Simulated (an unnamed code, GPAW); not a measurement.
# 1T-CdBr2 monolayer in an electric field, part 2 of 2

Wanted: the out-of-plane polarisability of 1T-CdBr2 monolayer.

GPAW 26.7.0 and the unnamed code; unnamed-code plane waves; layer without images along its normal, relaxation of atoms and in-plane cell (the session's first sound run).

So far, dipole along the normal (e·Å): step 3 (the slab's potential) -3.2e-4.

## 4. In a field

Level of this step: GPAW, PAW setups; slab in vacuum (GPAW).

A uniform field along the normal polarises the slab; the atoms stay fixed, so this is the electronic response alone.

run.py

```python
import json
import numpy as np
from ase import Atoms
from gpaw import GPAW, PW
from gpaw.external import ConstantElectricField

slab = Atoms(
    ['Br', 'Cd', 'Br'],
    positions=[
        [2.03439, 1.17456, 8.00000],
        [0.00000, 0.00000, 9.56369],
        [0.00000, 2.34911, 11.12738]],
    cell=[[4.06878, -0.0, 0.0], [-2.03439, 3.52367, 0.0], [0.0, 0.0, 19.1274]],
    pbc=[True, True, False])

slab.calc = GPAW(mode=PW(400), xc='PBE', kpts={'size': (9, 9, 1), 'gamma': True},
                 occupations={'name': 'fermi-dirac', 'width': 0.05}, nbands='160%',
                 convergence={'density': 1e-05}, maxiter=200,
                 poissonsolver={'dipolelayer': 'xy'},
                 external=ConstantElectricField(-0.2, [0, 0, 1]),
                 symmetry={'tolerance': 1e-3}, txt='slab.txt')
result = {}
energy = slab.get_potential_energy()
fermi = slab.calc.get_fermi_level()
v = slab.calc.get_electrostatic_potential().mean((0, 1)) - fermi
n = slab.calc.get_pseudo_density().mean((0, 1))
L = slab.cell[2, 2]
z = np.arange(len(v)) * L / len(v)
low, high = slab.positions[:, 2].min(), slab.positions[:, 2].max()
below, above = np.interp([low - 5.8, high + 5.8], z, v)
slopes = [np.interp(x, z, np.gradient(v, z)) for x in (low - 5.8, high + 5.8)]
eps = np.array([[slab.calc.get_eigenvalues(k, s) for k in range(len(slab.calc.get_ibz_k_points()))]
                for s in range(slab.calc.get_number_of_spins())]) - fermi
top, bottom = eps[eps < 0].max(), eps[eps > 0].min()
dipole = slab.get_dipole_moment()[2]
print(f'energy {energy:.4f} eV, Fermi level {fermi:.4f} eV, dipole {dipole:.5f} e A')
print(f'potential 5.8 A off the faces, from the Fermi level: lower {below:.4f} eV, upper {above:.4f} eV')
print(f'slope of the potential there: lower {slopes[0]:.5f}, upper {slopes[1]:.5f} eV/A')
print(f'nearest levels on the mesh: {top:.4f} and {bottom:.4f} eV')
print('magnetic moment', round(slab.get_magnetic_moment(), 3))
result.update(energy=energy, fermi=fermi, dipole=dipole, below=below, above=above, slopes=slopes, edges=[top, bottom],
              z=z.tolist(), v=v.tolist(), n=n.tolist(), positions=slab.positions.tolist(),
              forces=slab.get_forces(apply_constraint=False).tolist(), moments=slab.get_magnetic_moments().tolist())
json.dump(result, open('result.json', 'w'))
```

Run with:

```bash
$ OMP_NUM_THREADS=1 OPENBLAS_NUM_THREADS=1 python run.py
```

Output:

```text
energy -6.7161 eV, Fermi level -2.6904 eV, dipole -0.07245 e A
potential 5.8 A off the faces, from the Fermi level: lower 5.0164 eV, upper 5.9308 eV
slope of the potential there: lower 0.00003, upper -0.00001 eV/A
nearest levels on the mesh: -1.8281 and 1.3877 eV
magnetic moment 0.0
```

This step gave:

| Item | Value |
| --- | --- |
| dipole along the normal | -0.07245 e·Å |
| levels nearest the Fermi level on the mesh | -1.828, 1.388 eV from the Fermi level |
| potential below the slab, the applied field's own ramp left out | 5.016 eV from the Fermi level |
| potential above the slab, the applied field's own ramp left out | 5.931 eV from the Fermi level |

Electrostatic potential energy of an electron (without an applied field's), less the Fermi level, planar mean against z:

```csv
z (Å),"electrostatic potential energy of an electron (without an applied field's), less the Fermi level, planar mean (eV)"
0.0,5.47
0.5,5.02
1.0,5.02
1.5,5.02
2.0,5.02
2.5,5.02
3.0,5.02
3.5,5.02
4.0,5.02
4.5,5.02
5.0,5.01
5.5,5.00
6.0,4.95
6.5,4.69
7.0,3.39
7.5,-2.29
8.0,-10.2
8.5,-4.25
9.0,-3.79
9.5,-10.0
10.0,-5.30
10.5,-2.67
11.0,-9.22
11.5,-4.19
12.0,3.37
12.5,5.39
13.0,5.82
13.5,5.91
14.0,5.93
14.5,5.93
15.0,5.93
15.5,5.93
16.0,5.93
16.5,5.93
17.0,5.93
17.5,5.93
18.0,5.93
18.5,5.93
19.0,5.64
```

Force by atom:

```csv
atom,x (eV/Å),y (eV/Å),z (eV/Å),size
Br1,0.0000,0.0000,0.0494,0.0494
Cd2,0.0000,0.0000,-0.0894,0.0894
Br3,0.0000,0.0000,0.0402,0.0402
```

The dipole is now -0.0724 e Å, against -3.2e-4 in the run without a field.

## 5. Field on

run.py, as its differences from that of step 4:

```diff
@@ -19,3 +19,3 @@
                  poissonsolver={'dipolelayer': 'xy'},
-                 external=ConstantElectricField(-0.2, [0, 0, 1]),
+                 external=ConstantElectricField(-0.1, [0, 0, 1]),
                  symmetry={'tolerance': 1e-3}, txt='slab.txt')
```

Output:

```text
energy -6.7107 eV, Fermi level -2.7283 eV, dipole -0.03622 e A
potential 5.8 A off the faces, from the Fermi level: lower 5.2824 eV, upper 5.7395 eV
slope of the potential there: lower 0.00002, upper -0.00002 eV/A
nearest levels on the mesh: -1.7933 and 1.4282 eV
magnetic moment 0.0
```

This step gave:

```
dipole along the normal                                         : -0.03622 e·Å
levels nearest the Fermi level on the mesh                      : -1.793, 1.428 eV from the Fermi level
potential below the slab, the applied field's own ramp left out : 5.282 eV from the Fermi level
potential above the slab, the applied field's own ramp left out : 5.740 eV from the Fermi level
```

The electrostatic potential energy of an electron (without an applied field's), less the Fermi level, planar mean by z:

z (Å), electrostatic potential energy of an electron (without an applied field's), less the Fermi level, planar mean (eV) and a bar from the least value:
```
      0.0        5.5 ##############################
      0.5        5.3 #############################
      1.0        5.3 #############################
      1.5        5.3 #############################
      2.0        5.3 #############################
      2.5        5.3 #############################
      3.0        5.3 #############################
      3.5        5.3 #############################
      4.0        5.3 #############################
      4.5        5.3 #############################
      5.0        5.3 #############################
      5.5        5.3 #############################
      6.0        5.2 #############################
      6.5        4.9 ############################
      7.0        3.6 ##########################
      7.5       -2.1 ###############
      8.0      -10.0 
      8.5       -4.1 ###########
      9.0       -3.7 ############
      9.5      -10.0 
     10.0       -5.3 #########
     10.5       -2.7 ##############
     11.0       -9.3 #
     11.5       -4.3 ###########
     12.0        3.2 #########################
     12.5        5.2 #############################
     13.0        5.6 ##############################
     13.5        5.7 ##############################
     14.0        5.7 ##############################
     14.5        5.7 ##############################
     15.0        5.7 ##############################
     15.5        5.7 ##############################
     16.0        5.7 ##############################
     16.5        5.7 ##############################
     17.0        5.7 ##############################
     17.5        5.7 ##############################
     18.0        5.7 ##############################
     18.5        5.7 ##############################
     19.0        5.6 ##############################
```

The dipole is now -0.0362 e Å, against -3.2e-4 in the run without a field.

## 6. In a field

run.py, as its differences from that of step 5:

```diff
@@ -19,3 +19,3 @@
                  poissonsolver={'dipolelayer': 'xy'},
-                 external=ConstantElectricField(-0.1, [0, 0, 1]),
+                 external=ConstantElectricField(-0.05, [0, 0, 1]),
                  symmetry={'tolerance': 1e-3}, txt='slab.txt')
```

Output:

```text
energy -6.7093 eV, Fermi level -2.7412 eV, dipole -0.01811 e A
potential 5.8 A off the faces, from the Fermi level: lower 5.4095 eV, upper 5.6381 eV
slope of the potential there: lower 0.00002, upper -0.00002 eV/A
nearest levels on the mesh: -1.7812 and 1.4418 eV
magnetic moment 0.0
```

The electrostatic potential energy of an electron (without an applied field's), less the Fermi level, planar mean by z:

```csv
z (Å),"electrostatic potential energy of an electron (without an applied field's), less the Fermi level, planar mean (eV)"
0,5.52
1,5.41
2,5.41
3,5.41
4,5.41
5,5.41
6,5.34
7,3.74
8,-9.96
9,-3.67
10,-5.29
11,-9.35
12,3.12
13,5.53
14,5.63
15,5.64
16,5.64
17,5.64
18,5.64
19,5.57
```

## 7. Field on

run.py, as its differences from that of step 6:

```diff
@@ -19,3 +19,3 @@
                  poissonsolver={'dipolelayer': 'xy'},
-                 external=ConstantElectricField(-0.05, [0, 0, 1]),
+                 external=ConstantElectricField(0.05, [0, 0, 1]),
                  symmetry={'tolerance': 1e-3}, txt='slab.txt')
```

Output:

```text
energy -6.7093 eV, Fermi level -2.7414 eV, dipole 0.01811 e A
potential 5.8 A off the faces, from the Fermi level: lower 5.6382 eV, upper 5.4096 eV
slope of the potential there: lower 0.00002, upper -0.00002 eV/A
nearest levels on the mesh: -1.7811 and 1.4420 eV
magnetic moment 0.0
```

Electrostatic potential energy of an electron (without an applied field's), less the Fermi level, planar mean against z:

```csv
z (Å),"electrostatic potential energy of an electron (without an applied field's), less the Fermi level, planar mean (eV)"
0.0,5.52
0.5,5.64
1.0,5.64
1.5,5.64
2.0,5.64
2.5,5.64
3.0,5.64
3.5,5.64
4.0,5.64
4.5,5.64
5.0,5.64
5.5,5.62
6.0,5.57
6.5,5.29
7.0,3.95
7.5,-1.80
8.0,-9.83
8.5,-3.98
9.0,-3.63
9.5,-9.98
10.0,-5.33
10.5,-2.81
11.0,-9.47
11.5,-4.54
12.0,2.93
12.5,4.90
13.0,5.31
13.5,5.39
14.0,5.41
14.5,5.41
15.0,5.41
15.5,5.41
16.0,5.41
16.5,5.41
17.0,5.41
17.5,5.41
18.0,5.41
18.5,5.41
19.0,5.48
```

## 8. In a field

run.py, as its differences from that of step 7:

```diff
@@ -19,3 +19,3 @@
                  poissonsolver={'dipolelayer': 'xy'},
-                 external=ConstantElectricField(0.05, [0, 0, 1]),
+                 external=ConstantElectricField(0.1, [0, 0, 1]),
                  symmetry={'tolerance': 1e-3}, txt='slab.txt')
```

Output:

```text
energy -6.7107 eV, Fermi level -2.7285 eV, dipole 0.03622 e A
potential 5.8 A off the faces, from the Fermi level: lower 5.7398 eV, upper 5.2826 eV
slope of the potential there: lower 0.00002, upper -0.00002 eV/A
nearest levels on the mesh: -1.7931 and 1.4285 eV
magnetic moment 0.0
```

Electrostatic potential energy of an electron (without an applied field's), less the Fermi level, planar mean against z:

```csv
z (Å),"electrostatic potential energy of an electron (without an applied field's), less the Fermi level, planar mean (eV)"
0.0,5.51
0.5,5.74
1.0,5.74
1.5,5.74
2.0,5.74
2.5,5.74
3.0,5.74
3.5,5.74
4.0,5.74
4.5,5.74
5.0,5.74
5.5,5.72
6.0,5.67
6.5,5.39
7.0,4.04
7.5,-1.73
8.0,-9.78
8.5,-3.94
9.0,-3.62
9.5,-9.99
10.0,-5.36
10.5,-2.86
11.0,-9.54
11.5,-4.63
12.0,2.82
12.5,4.78
13.0,5.18
13.5,5.26
14.0,5.28
14.5,5.28
15.0,5.28
15.5,5.28
16.0,5.28
16.5,5.28
17.0,5.28
17.5,5.28
18.0,5.28
18.5,5.28
19.0,5.43
```

The dipole is now 0.0362 e Å, against -3.2e-4 in the run without a field.

## 9. In a field

run.py, as its differences from that of step 8:

```diff
@@ -19,3 +19,3 @@
                  poissonsolver={'dipolelayer': 'xy'},
-                 external=ConstantElectricField(0.1, [0, 0, 1]),
+                 external=ConstantElectricField(0.2, [0, 0, 1]),
                  symmetry={'tolerance': 1e-3}, txt='slab.txt')
```

Output:

```text
energy -6.7161 eV, Fermi level -2.6912 eV, dipole 0.07245 e A
potential 5.8 A off the faces, from the Fermi level: lower 5.9316 eV, upper 5.0171 eV
slope of the potential there: lower 0.00001, upper -0.00003 eV/A
nearest levels on the mesh: -1.8273 and 1.3884 eV
magnetic moment 0.0
```

The dipole is now 0.0724 e Å, against -3.2e-4 in the run without a field.

## 10. In a field

run.py, as its differences from that of step 9:

```diff
@@ -19,3 +19,3 @@
                  poissonsolver={'dipolelayer': 'xy'},
-                 external=ConstantElectricField(0.2, [0, 0, 1]),
+                 external=ConstantElectricField(0.3, [0, 0, 1]),
                  symmetry={'tolerance': 1e-3}, txt='slab.txt')
```

Output:

```text
energy -6.7252 eV, Fermi level -2.6470 eV, dipole 0.10870 e A
potential 5.8 A off the faces, from the Fermi level: lower 6.1170 eV, upper 4.7450 eV
slope of the potential there: lower 0.00001, upper -0.00003 eV/A
nearest levels on the mesh: -1.8665 and 1.3397 eV
magnetic moment 0.0
```

The dipole is now 0.109 e Å, against -3.2e-4 in the run without a field.

## 11. The series

The members are put on one axis.

This step: induced dipole against applied field (GPAW 26.7.0).

Table of dipole along the normal by field:

```csv
field (V/Å),dipole along the normal (e·Å)
-0.200,-0.0724
-0.100,-0.0362
-0.050,-0.0181
0.000,-3.2e-4
0.050,0.0181
0.100,0.0362
0.200,0.0724
0.300,0.109
```

## 12. Outcome

* work function, both faces (Fermi level placed in the gap by the smearing): 5.37 eV
* ionisation energy from the upper face (highest filled level on the mesh): 7.31 eV
* electron affinity from the upper face (lowest empty Kohn-Sham level on the mesh): 4.08 eV
* dipole along the normal: -3.2e-4 e Å
* induced dipole per field: 0.362 e Å per V/Å
* out-of-plane polarisability per area, α/(ε0 A): 4.57 Å

What this shows: The field induces 0.362 e Å per V/Å, a polarisable thickness α/(ε0 A) of 4.57 Å beside 3.13 Å between the outermost nuclei. A perfect conductor would give the distance between its two image planes; a dielectric of thickness t gives t(1 - 1/ε). The levels nearest the Fermi level on the mesh lie 3.22 eV apart, so the slab is gapped there: the smearing puts the Fermi level inside the gap, and from either face the ionisation energy is the work function plus 1.9 eV. Both are Kohn-Sham levels on the mesh, and semilocal gaps are too small, so the affinity tends to come out too large and the ionisation energy too small. The induced dipole is linear in the field over this range. The small printed dipole stands for a step of 4.0 meV from the lower to the upper face, and the probes find 2.8 meV; values this small are near the numerical noise of both. The layer's cell and atoms come from the relaxation; spin-orbit coupling and temperature are left out.

[Logs are printed without paths, hosts, clocks, repeated set-up lines and the standing remarks that a program may print on its own settings, such as how far it seeks lower states.]

[Hosts, paths, dates, database ids (printed as entryN), source tags and the programs' standing remarks are cut or masked in the printed files.]
